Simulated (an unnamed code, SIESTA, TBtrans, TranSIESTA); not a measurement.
# Green-function transport: Pt(111) with the stacking steps - + + -

A study of how the conductance of Pt(111) with the stacking steps - + + - changes with the level of theory. The current runs along the third cell vector; the first and last atoms are layers of the leads.

Main program and level: SIESTA 5.4.2, TranSIESTA 5.4.2, TBtrans 5.4.2 and the unnamed code; PBE, numerical atomic orbitals (DZP), PseudoDojo norm-conserving files converted to PSML; other levels are named step by step, in the first sound run; inputs show where later runs differ.

Most raw output is cut from this account.

### 1. The structure

The cell holds 16 atoms: 16 Pt. Its edges and angles: a = 2.807 Å, b = 2.807 Å, c = 36.673 Å, α = 90.0°, β = 90.0°, γ = 60.0°. Regions: left electrode layer, 3 atoms (3 Pt); scattering region, 10 atoms (10 Pt); right electrode layer, 3 atoms (3 Pt). The structure's axis is c.

As a file:

```xyz
16
Lattice="2.8072 0.0000 0.0000 1.4036 2.4311 0.0000 0.0000 0.0000 36.6733" Properties=species:S:1:pos:R:3 pbc="T T T"
Pt    0.0000    0.0000    1.1460
Pt    1.4036    0.8104    3.4381
Pt    2.8072    1.6207    5.7302
Pt    0.0000    0.0000    8.0223
Pt    1.4036    0.8104   10.3144
Pt    2.8072    1.6207   12.6064
Pt    1.4036    0.8104   14.8985
Pt    2.8072    1.6207   17.1906
Pt    0.0000    0.0000   19.4827
Pt    2.8072    1.6207   21.7748
Pt    0.0000    0.0000   24.0668
Pt    1.4036    0.8104   26.3589
Pt    2.8072    1.6207   28.6510
Pt    0.0000    0.0000   30.9431
Pt    1.4036    0.8104   33.2352
Pt    2.8072    1.6207   35.5272
```

### 2. Bulk run of the lead

First the electrode alone: a periodic run of one principal layer, saved for the self-energies. Its Fermi level is the reference for all that follows.

ELEC.fdf

```
SystemLabel ELEC
NumberOfAtoms 3
NumberOfSpecies 1
%block ChemicalSpeciesLabel
  1 78 Pt
%endblock ChemicalSpeciesLabel
LatticeConstant 1.0 Ang
%block LatticeVectors
  2.807214 0.000000 0.000000
  1.403607 2.431119 0.000000
  0.000000 0.000000 6.876242
%endblock LatticeVectors
AtomicCoordinatesFormat Ang
%block AtomicCoordinatesAndAtomicSpecies
  0.000000 0.000000 1.146040 1
  1.403607 0.810373 3.438121 1
  2.807214 1.620746 5.730201 1
%endblock AtomicCoordinatesAndAtomicSpecies
XC.Functional GGA
XC.Authors PBE
PAO.BasisSize DZP
PAO.EnergyShift 0.01 Ry
PAO.SplitNorm 0.15
Mesh.Cutoff 300 Ry
ElectronicTemperature 300 K
Spin non-polarized
MaxSCFIterations 200
SCF.MustConverge true
SCF.DM.Tolerance 0.0001
SCF.H.Tolerance 0.001 eV
SCF.Mixer.Method Pulay
SCF.Mixer.Weight 0.05
SCF.Mixer.History 10
WriteMullikenPop 1
%block kgrid.MonkhorstPack
  10 0 0 0.0
  0 10 0 0.0
  0 0 14 0.0
%endblock kgrid.MonkhorstPack
Diag.ParallelOverK true
TS.HS.Save true
TS.DE.Save true
```

Command:

```bash
OMP_NUM_THREADS=1 mpirun -n 4 siesta ELEC.fdf > dzp.lead.out
```

This step gave:

- free energy: -10657.4447 eV
- Fermi energy: -2.042 eV
- orbitals: 57
- largest coupling past the next principal layer: 0 eV

SIESTA lists orbital radii in bohr. The longest on the lead's atoms, 6.39 bohr, is 3.38 Å, so two such orbitals overlap up to 6.77 Å; the nearest atoms of layers two apart are 9.31 Å apart. The projectors of the pseudopotentials let the Hamiltonian reach a little farther than the overlap.

The open system couples each principal layer to its neighbours alone. The stored Hamiltonian has no element past the next layer.

### 3. The junction at zero bias, case PBE, DZP

This step: PBE, numerical atomic orbitals (DZP), PseudoDojo norm-conserving files converted to PSML; open system by non-equilibrium Green functions (TranSIESTA 5.4.2).

Now the junction itself. A periodic cycle gives a start, then the density is found from Green functions with open boundaries, summed on a complex contour that starts below the deepest valence shell.

DEV.fdf

```
SystemLabel DEV
NumberOfAtoms 16
NumberOfSpecies 1
%block ChemicalSpeciesLabel
  1 78 Pt
%endblock ChemicalSpeciesLabel
LatticeConstant 1.0 Ang
%block LatticeVectors
  2.807214 0.000000 0.000000
  1.403607 2.431119 0.000000
  0.000000 0.000000 36.673289
%endblock LatticeVectors
AtomicCoordinatesFormat Ang
%block AtomicCoordinatesAndAtomicSpecies
  0.000000 0.000000 1.146040 1
  1.403607 0.810373 3.438121 1
  2.807214 1.620746 5.730201 1
  0.000000 0.000000 8.022282 1
  1.403607 0.810373 10.314363 1
  2.807214 1.620746 12.606443 1
  1.403607 0.810373 14.898524 1
  2.807214 1.620746 17.190604 1
  0.000000 0.000000 19.482685 1
  2.807214 1.620746 21.774765 1
  0.000000 0.000000 24.066846 1
  1.403607 0.810373 26.358927 1
  2.807214 1.620746 28.651007 1
  0.000000 0.000000 30.943088 1
  1.403607 0.810373 33.235168 1
  2.807214 1.620746 35.527249 1
%endblock AtomicCoordinatesAndAtomicSpecies
XC.Functional GGA
XC.Authors PBE
PAO.BasisSize DZP
PAO.EnergyShift 0.01 Ry
PAO.SplitNorm 0.15
Mesh.Cutoff 300 Ry
ElectronicTemperature 300 K
Spin non-polarized
MaxSCFIterations 200
SCF.MustConverge true
SCF.DM.Tolerance 0.002
SCF.H.Tolerance 0.03 eV
TS.SCF.DM.Tolerance 0.0001
TS.SCF.H.Tolerance 2.205e-04 Ry
SCF.Mixer.Method Pulay
SCF.Mixer.Weight 0.05
SCF.Mixer.History 10
WriteMullikenPop 1
%block kgrid.MonkhorstPack
  10 0 0 0.0
  0 10 0 0.0
  0 0 2 0.0
%endblock kgrid.MonkhorstPack
%block TS.Elecs
  Left
  Right
%endblock TS.Elecs
%block TS.Elec.Left
  HS ELEC.TSHS
  DM-init bulk
  chemical-potential Left
  semi-inf-direction -A3
  electrode-position 1
  bulk true
  Eta 0.0001 eV
  Out-of-core true
  tbt.Out-of-core false
%endblock TS.Elec.Left
%block TS.Elec.Right
  HS ELEC.TSHS
  DM-init bulk
  chemical-potential Right
  semi-inf-direction +A3
  electrode-position end -1
  bulk true
  Eta 0.0001 eV
  Out-of-core true
  tbt.Out-of-core false
%endblock TS.Elec.Right
%block TS.ChemPots
  Left
  Right
%endblock TS.ChemPots
%block TS.ChemPot.Left
  mu V/2
  contour.eq
    begin
      C-Left
      T-Left
    end
%endblock TS.ChemPot.Left
%block TS.Contour.C-Left
  part circle
  from -120.0 eV + V/2 to -10 kT + V/2
  points 40
  method g-legendre
%endblock TS.Contour.C-Left
%block TS.Contour.T-Left
  part tail
  from prev to inf
  points 10
  method g-fermi
%endblock TS.Contour.T-Left
%block TS.ChemPot.Right
  mu -V/2
  contour.eq
    begin
      C-Right
      T-Right
    end
%endblock TS.ChemPot.Right
%block TS.Contour.C-Right
  part circle
  from -120.0 eV - V/2 to -10 kT - V/2
  points 40
  method g-legendre
%endblock TS.Contour.C-Right
%block TS.Contour.T-Right
  part tail
  from prev to inf
  points 10
  method g-fermi
%endblock TS.Contour.T-Right
TS.Elecs.Neglect.Principal true
TS.Contours.Eq.Pole 2.5 eV
%block TS.Contours.nEq
  neq
%endblock TS.Contours.nEq
%block TS.Contour.nEq.neq
  part line
  from -|V|/2 - 5 kT to |V|/2 + 5 kT
  delta 0.02 eV
  method mid-rule
%endblock TS.Contour.nEq.neq
Diag.ParallelOverK true
SaveElectrostaticPotential true
DM.UseSaveDM true
SolutionMethod transiesta
TS.Voltage 0 eV
TS.SCF.dQ.Converge false
TS.Contours.nEq.Eta 0.005 eV
```

Command:

```bash
OMP_NUM_THREADS=1 mpirun -n 4 siesta DEV.fdf > dzp.scf0.out
```

This step gave:

```
orbitals                         : 304
excess charge of the open region : 9.37e-4 e
```

The open region is not held to a fixed charge; it ends 9.4e-4 electron over neutrality, which is small.

### 4. T(E) at 0 V, case PBE, DZP

This step: PBE, numerical atomic orbitals (DZP), PseudoDojo norm-conserving files converted to PSML; open system by non-equilibrium Green functions (TBtrans 5.4.2).

With the Hamiltonian fixed, the transmission follows on an energy grid along the real axis; no further self-consistency is needed.

TBT.fdf

```
TS.Voltage 0 eV
%block TBT.k
  18 0 0 0.0
  0 18 0 0.0
  0 0 1 0.0
%endblock TBT.k
%block TBT.Contour.line
  from -1.02 eV to 1.02 eV
  delta 0.04 eV
  method mid-rule
%endblock TBT.Contour.line
TBT.T.Bulk true
TBT.DOS.Gf true
TBT.T.Eig 0
TBT.Elecs.Eta 0.0001 eV
%include DEV.fdf
```

Command:

```bash
OMP_NUM_THREADS=1 mpirun -n 4 tbtrans TBT.fdf > dzp.tbt0.out
```

This step gave:

* transmission at the Fermi level: 0.9393
* open channels of the lead: 1.717
* conductance: 0.9877 G₀
* conductance per area: 1.12e15 S/m²

One spin. Table of transmission by energy, zero at the Fermi level:

| energy (eV) | transmission |
| --- | --- |
| -1.000 | 1.23 |
| -0.920 | 1.20 |
| -0.800 | 1.17 |
| -0.720 | 1.20 |
| -0.600 | 1.24 |
| -0.520 | 1.19 |
| -0.440 | 1.28 |
| -0.320 | 1.28 |
| -0.240 | 1.48 |
| -0.160 | 1.37 |
| -0.040 | 1.04 |
| 0.000 | 0.939 |
| 0.040 | 0.971 |
| 0.160 | 0.840 |
| 0.240 | 0.638 |
| 0.320 | 0.543 |
| 0.440 | 0.518 |
| 0.520 | 0.521 |
| 0.600 | 0.539 |
| 0.720 | 0.570 |
| 0.800 | 0.580 |
| 0.920 | 0.661 |
| 1.000 | 0.614 |

At the mean Fermi level; k in fractions of b1, b2. Transmission by k, the first 40 of 164 rows:

| k1 | k2 | weight | t |
| --- | --- | --- | --- |
| -0.4444 | 3.74e-17 | 0.006173 | 1.912 |
| -0.3889 | 6.84e-18 | 0.006173 | 2.234 |
| -0.3333 | 1.17e-17 | 0.006173 | 1.99 |
| -0.2778 | 1.39e-17 | 0.006173 | 1.927 |
| -0.2222 | 1.87e-17 | 0.006173 | 1.644 |
| -0.1667 | 5.83e-18 | 0.006173 | 1.165 |
| -0.1111 | 9.34e-18 | 0.006173 | 0.9725 |
| -0.05556 | 4.67e-18 | 0.006173 | 0.9305 |
| 0 | 0 | 0.003086 | 0.002001 |
| 0.5 | -3.25e-17 | 0.003086 | 1 |
| -0.4444 | 0.05556 | 0.006173 | 0.6855 |
| -0.3889 | 0.05556 | 0.006173 | 0.1127 |
| -0.3333 | 0.05556 | 0.006173 | 2.168 |
| -0.2778 | 0.05556 | 0.006173 | 1.165 |
| -0.2222 | 0.05556 | 0.006173 | 0.9836 |
| -0.1667 | 0.05556 | 0.006173 | 0.04316 |
| -0.1111 | 0.05556 | 0.006173 | 0.9671 |
| -0.05556 | 0.05556 | 0.006173 | 0.8905 |
| 0 | 0.05556 | 0.006173 | 0.9305 |
| 0.05556 | 0.05556 | 0.006173 | 0.9305 |
| 0.1111 | 0.05556 | 0.006173 | 0.8905 |
| 0.1667 | 0.05556 | 0.006173 | 0.9671 |
| 0.2222 | 0.05556 | 0.006173 | 0.0435 |
| 0.2778 | 0.05556 | 0.006173 | 0.9836 |
| 0.3333 | 0.05556 | 0.006173 | 1.165 |
| 0.3889 | 0.05556 | 0.006173 | 2.168 |
| 0.4444 | 0.05556 | 0.006173 | 0.1141 |
| 0.5 | 0.05556 | 0.006173 | 0.6851 |
| -0.4444 | 0.1111 | 0.006173 | 0.2562 |
| -0.3889 | 0.1111 | 0.006173 | 1.089 |
| -0.3333 | 0.1111 | 0.006173 | 1.095 |
| -0.2778 | 0.1111 | 0.006173 | 1.331 |
| -0.2222 | 0.1111 | 0.006173 | 0.08475 |
| -0.1667 | 0.1111 | 0.006173 | 0.05195 |
| -0.1111 | 0.1111 | 0.006173 | 0.8487 |
| -0.05556 | 0.1111 | 0.006173 | 0.9671 |
| 0 | 0.1111 | 0.006173 | 0.9726 |
| 0.05556 | 0.1111 | 0.006173 | 0.8905 |
| 0.1111 | 0.1111 | 0.006173 | 0.9725 |
| 0.1667 | 0.1111 | 0.006173 | 0.9671 |

Mulliken DOS an atom, one spin over height of the atomic layer and energy from the Fermi level.

Ten even steps from '0' (0.09 states/eV) to '9' (1.23 states/eV), each cell a mean:
```
2111111122
0122222101
0000000000
0000000000
0000000000
0000000000
0000000000
3210101223
5444444444
6789898766
9899899888
9887878889
8889998889
7767776778
5666766655
6666766656
6565556556
4455555445
2354345323
3454545433
5545454545
6555555556
```
Columns: height of the atomic layer (Å) from 8.02 to 28.7; rows upwards: energy from the Fermi level (eV) from -1 to 1.

One spin. Table of open channels of the lead by energy, zero at the Fermi level:

energy (eV), open channels of the lead and a bar from the least value:
```
   -1.000       1.68 ######################
   -0.920       1.68 ######################
   -0.880       1.68 ######################
   -0.800       1.57 ###################
   -0.720       1.52 ##################
   -0.640       1.59 ####################
   -0.600       1.64 #####################
   -0.520       1.76 #######################
   -0.440       1.89 ##########################
   -0.360       1.76 #######################
   -0.320       1.76 #######################
   -0.240       2.07 #############################
   -0.160       2.11 ##############################
   -0.120       1.94 ###########################
   -0.040       1.84 #########################
    0.000       1.72 ######################
    0.040       1.75 #######################
    0.120       1.36 ###############
    0.160       1.16 ###########
    0.240       1.05 #########
    0.320       1.03 #########
    0.360       0.77 ####
    0.440       0.58 
    0.520       0.58 
    0.600       0.62 #
    0.640       0.62 #
    0.720       0.66 #
    0.800       0.69 ##
    0.880       0.69 ##
    0.920       0.77 ####
    1.000       0.73 ###
```

One spin; device region. Density of states, device against energy, zero at the Fermi level; read off at these points:

| energy (eV) | density of states, device (states/eV) |
| --- | --- |
| -1.000 | 7.02 |
| -0.960 | 8.28 |
| -0.920 | 6.64 |
| -0.800 | 6.11 |
| -0.720 | 5.35 |
| -0.600 | 6.93 |
| -0.520 | 7.37 |
| -0.440 | 8.17 |
| -0.400 | 8.72 |
| -0.320 | 7.54 |
| -0.240 | 9.27 |
| -0.160 | 9.91 |
| -0.120 | 12.9 |
| -0.040 | 10.7 |
| 0.000 | 10.8 |
| 0.040 | 10.9 |
| 0.080 | 12.6 |
| 0.160 | 9.17 |
| 0.240 | 6.11 |
| 0.320 | 3.44 |
| 0.440 | 1.01 |
| 0.520 | 0.983 |
| 0.600 | 1.16 |
| 0.720 | 1.20 |
| 0.800 | 1.67 |
| 0.920 | 5.29 |
| 1.000 | 1.74 |

The conductance is 0.988 G0. By hand: With G0 = 2e²/h = 77.48 µS, G = 0.988 × 77.48 µS = 76.5 µS, a resistance of 13.1 kΩ a cell. Per area that is a resistance of 8.9e-4 Ω µm², or 0.391 fΩ m² once the contact resistance of the lead's 1.758 channels (thermal mean) is taken off.

### 5. The same cell by plane waves

This step: PBE, plane waves with PAW; transmission by layers (unnamed code).

Plane waves have no basis tied to the atoms, so this run checks the orbital bases from outside. It uses PAW potentials and a periodic cell whose end atoms stand for the leads. Level: PBE, plane waves with PAW; transmission by layers.

input.yaml

```yaml
crystal:
  lattice:
    - [2.8072139213, 0.0, 0.0]
    - [1.4036069607, 2.4311185697, 0.0]
    - [0.0, 0.0, 36.6732890989]
  atoms:
    - { symbol: Pt, position: [0.0, 0.0, 0.03125] }
    - { symbol: Pt, position: [0.333333333, 0.333333333, 0.09375] }
    - { symbol: Pt, position: [0.666666667, 0.666666667, 0.15625] }
    - { symbol: Pt, position: [0.0, 0.0, 0.21875] }
    - { symbol: Pt, position: [0.333333333, 0.333333333, 0.28125] }
    - { symbol: Pt, position: [0.666666667, 0.666666667, 0.34375] }
    - { symbol: Pt, position: [0.333333333, 0.333333333, 0.40625] }
    - { symbol: Pt, position: [0.666666667, 0.666666667, 0.46875] }
    - { symbol: Pt, position: [0.0, 0.0, 0.53125] }
    - { symbol: Pt, position: [0.666666667, 0.666666667, 0.59375] }
    - { symbol: Pt, position: [0.0, 0.0, 0.65625] }
    - { symbol: Pt, position: [0.333333333, 0.333333333, 0.71875] }
    - { symbol: Pt, position: [0.666666667, 0.666666667, 0.78125] }
    - { symbol: Pt, position: [0.0, 0.0, 0.84375] }
    - { symbol: Pt, position: [0.333333333, 0.333333333, 0.90625] }
    - { symbol: Pt, position: [0.666666667, 0.666666667, 0.96875] }
kpoints:
  mp_grid: { grid: [10, 10, 1] }
hamiltonian:
  xc: pbe
scf:
  occupations: { method: fermi_dirac, width: 0.05 }
output:
  transmission: { leads: [[0, 3]], e_range: [-1.0, 1.0], de: 0.04, kmesh: [18, 18] }
  write_potential: true
  write_density: true
  volumetric_format: npy
```

Command:

```bash
dft run input.yaml --threads 4 --pin off --max-ram 14336MiB --backend cpu --events-out ev --progress --plain --runs-dir out
```

Elapsed: 62 s, on 4 threads; peak memory 1.2 GiB; 3.1 min of CPU time.

Numbers from this step:

* free energy: -200367.9595 eV
* transmission at the Fermi level: 1.001

One spin. The transmission by energy, zero at the Fermi level:

energy (eV), transmission and a bar from the least value:
```
   -1.000       1.24 #######################
   -0.920       1.16 ####################
   -0.880       1.14 ####################
   -0.800       1.18 #####################
   -0.720       1.16 ####################
   -0.640       1.21 ######################
   -0.600       1.20 #####################
   -0.520       1.20 #####################
   -0.440       1.27 #######################
   -0.360       1.23 ######################
   -0.320       1.31 #########################
   -0.240       1.48 ##############################
   -0.160       1.29 ########################
   -0.120       1.17 #####################
   -0.040       1.06 #################
    0.000       1.00 ###############
    0.040       1.00 ###############
    0.120       0.88 ###########
    0.160       0.87 ###########
    0.240       0.63 ###
    0.320       0.56 #
    0.360       0.53 
    0.440       0.52 
    0.520       0.53 
    0.600       0.56 #
    0.640       0.58 ##
    0.720       0.57 #
    0.800       0.61 ###
    0.880       0.61 ###
    0.920       0.65 ####
    1.000       0.63 ###
```

One spin. Table of open channels of the lead by energy, zero at the Fermi level:

| energy (eV) | open channels of the lead |
| --- | --- |
| -1.000 | 1.80 |
| -0.920 | 1.65 |
| -0.800 | 1.52 |
| -0.720 | 1.52 |
| -0.600 | 1.69 |
| -0.520 | 1.76 |
| -0.440 | 1.85 |
| -0.320 | 1.80 |
| -0.240 | 2.06 |
| -0.160 | 1.93 |
| -0.040 | 1.84 |
| 0.000 | 1.79 |
| 0.040 | 1.75 |
| 0.160 | 1.19 |
| 0.240 | 1.05 |
| 0.320 | 1.01 |
| 0.440 | 0.75 |
| 0.520 | 0.620 |
| 0.600 | 0.620 |
| 0.720 | 0.657 |
| 0.800 | 0.694 |
| 0.920 | 0.806 |
| 1.000 | 0.713 |

The transmission at the Fermi level is 1.00.

The transmission at the Fermi level comes to 1.00.

### 6. Self-consistent junction, 0 V, case basis TZP, energy shift 0.002 Ry

This step: PBE, numerical atomic orbitals (TZP), PseudoDojo norm-conserving files converted to PSML; open system by non-equilibrium Green functions (TranSIESTA 5.4.2).

Changed here: basis TZP, energy shift 0.002 Ry. A smaller basis is cheaper as a rule and a larger one more complete; the conductance shows what that is worth. The electrode was run again at this level first.

DEV.fdf: that of step 3 with these lines changed.

```diff
@@ -33,4 +33,4 @@
 XC.Authors PBE
-PAO.BasisSize DZP
-PAO.EnergyShift 0.01 Ry
+PAO.BasisSize TZP
+PAO.EnergyShift 0.002 Ry
 PAO.SplitNorm 0.15
```

Command:

```bash
OMP_NUM_THREADS=1 mpirun -n 4 siesta DEV.fdf > long.scf0.out
```

The open region is not held to a fixed charge; it ends 0.0011 electron over neutrality, which is small.

### 7. T(E) at 0 V, case basis TZP, energy shift 0.002 Ry

This step: PBE, numerical atomic orbitals (TZP), PseudoDojo norm-conserving files converted to PSML; open system by non-equilibrium Green functions (TBtrans 5.4.2).

TBT.fdf is that of step 4.

Command:

```bash
OMP_NUM_THREADS=1 mpirun -n 4 tbtrans TBT.fdf > long.tbt0.out
```

One spin. Transmission against energy, zero at the Fermi level:

| energy (eV) | transmission |
| --- | --- |
| -1.000 | 1.22 |
| -0.960 | 1.24 |
| -0.880 | 1.21 |
| -0.840 | 1.17 |
| -0.800 | 1.16 |
| -0.720 | 1.18 |
| -0.680 | 1.15 |
| -0.640 | 1.18 |
| -0.600 | 1.25 |
| -0.560 | 1.17 |
| -0.520 | 1.19 |
| -0.440 | 1.28 |
| -0.400 | 1.27 |
| -0.360 | 1.20 |
| -0.280 | 1.48 |
| -0.240 | 1.48 |
| -0.200 | 1.42 |
| -0.120 | 1.19 |
| -0.080 | 1.14 |
| -0.040 | 1.04 |
| 0.000 | 0.959 |
| 0.040 | 0.984 |
| 0.080 | 0.943 |
| 0.120 | 0.875 |
| 0.200 | 0.727 |
| 0.240 | 0.636 |
| 0.280 | 0.595 |
| 0.360 | 0.526 |
| 0.400 | 0.524 |
| 0.440 | 0.519 |
| 0.520 | 0.522 |
| 0.560 | 0.526 |
| 0.640 | 0.566 |
| 0.680 | 0.579 |
| 0.720 | 0.569 |
| 0.800 | 0.582 |
| 0.840 | 0.594 |
| 0.880 | 0.610 |
| 0.920 | 0.652 |
| 0.960 | 0.649 |
| 1.000 | 0.618 |

The conductance is 0.999 G0, 1.1 % over that of the case PBE, DZP. Per area that is a resistance of 8.8e-4 Ω µm², or 0.384 fΩ m² once the contact resistance of the lead's 1.768 channels (thermal mean) is taken off.

### 8. Self-consistent junction, 0 V, case basis SZP

This step: PBE, numerical atomic orbitals (SZP), PseudoDojo norm-conserving files converted to PSML; open system by non-equilibrium Green functions (TranSIESTA 5.4.2).

Changed here: basis SZP. A smaller basis is cheaper as a rule and a larger one more complete; the conductance shows what that is worth. The electrode was run again at this level first.

DEV.fdf: that of step 6 with these lines changed.

```diff
@@ -33,4 +33,4 @@
 XC.Authors PBE
-PAO.BasisSize TZP
-PAO.EnergyShift 0.002 Ry
+PAO.BasisSize SZP
+PAO.EnergyShift 0.01 Ry
 PAO.SplitNorm 0.15
```

Command:

```bash
OMP_NUM_THREADS=1 mpirun -n 4 siesta DEV.fdf > szp.scf0.out
```

The open region is not held to a fixed charge; it ends 0.0011 electron over neutrality, which is small.

(Continued in part 2 of 2.)

[Logs are printed without paths, hosts, clocks, repeated set-up lines and the standing remarks that a program may print on its own settings, such as how far it seeks lower states.]

[Hosts, paths, dates, database ids (printed as entryN), source tags and the programs' standing remarks are cut or masked in the printed files.]
